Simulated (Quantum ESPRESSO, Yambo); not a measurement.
An input for Yambo 5.3.0 (MoSe2 (2H monolayer)):

```
HF_and_locXC
gw0
dyson
ppa
em1d
rim_cut
rim_w
RandQpts= 3000000
RandGvec= 100 RL
CUTGeo= "slab z"
RandGvecW= 9 RL
EXXRLvcs= 104 Ry
VXCRLvcs= 416 Ry
Chimod= "HARTREE"
% BndsRnXp
 1 | 102 |
%
NGsBlkXp= 393 RL
% LongDrXp
 1 | 1 | 0 |
%
% GbndRnge
 1 | 102 |
%
DysSolver= "n"
ExtendOut
PPAPntXp= 27.21138 eV
% QPkrange
 7 | 7 | 30 | 33 |
 1 | 1 | 30 | 33 |
%
```

```sh
OMP_NUM_THREADS=2 mpirun -n 4 yambo -F gw9.in -J gw9 -C gw9 > gw9.log
```

The stored states that it reads are on a 6×6×1 mesh. The cell holds 3 atoms: 1 Mo and 2 Se. Its edges and angles: a = 3.354 Å, b = 3.354 Å, c = 16.000 Å, α = 90.0°, β = 90.0°, γ = 120.0°. It derives from  (MoSe2_2h-mono). Vacuum lies along c.

Question: How long will it take on 4 MPI ranks of Arm Neoverse V1, shared host, and how much memory?

It took 2.8 min; on shared hardware allow 85 s to 5.7 min. Peak host memory was 4.3 GiB.

The screening grows as filled bands × empty bands × pairs of k points, times the square of the screening basis for the matrix.

[Paths, hosts, dates, memory and timing lines, banners, echoed tables and standing remarks are left out of the program output.]

[Logs are printed without paths, hosts, clocks, repeated set-up lines and the standing remarks that a program may print on its own settings, such as how far it seeks lower states.]

[Runs of the session that timed out or met a known fault of the program may be left out.]

[Hosts, paths, dates, database ids (printed as entryN), source tags and the programs' standing remarks are cut or masked in the printed files.]

[This study's Quantum ESPRESSO runs used version 7.5.]
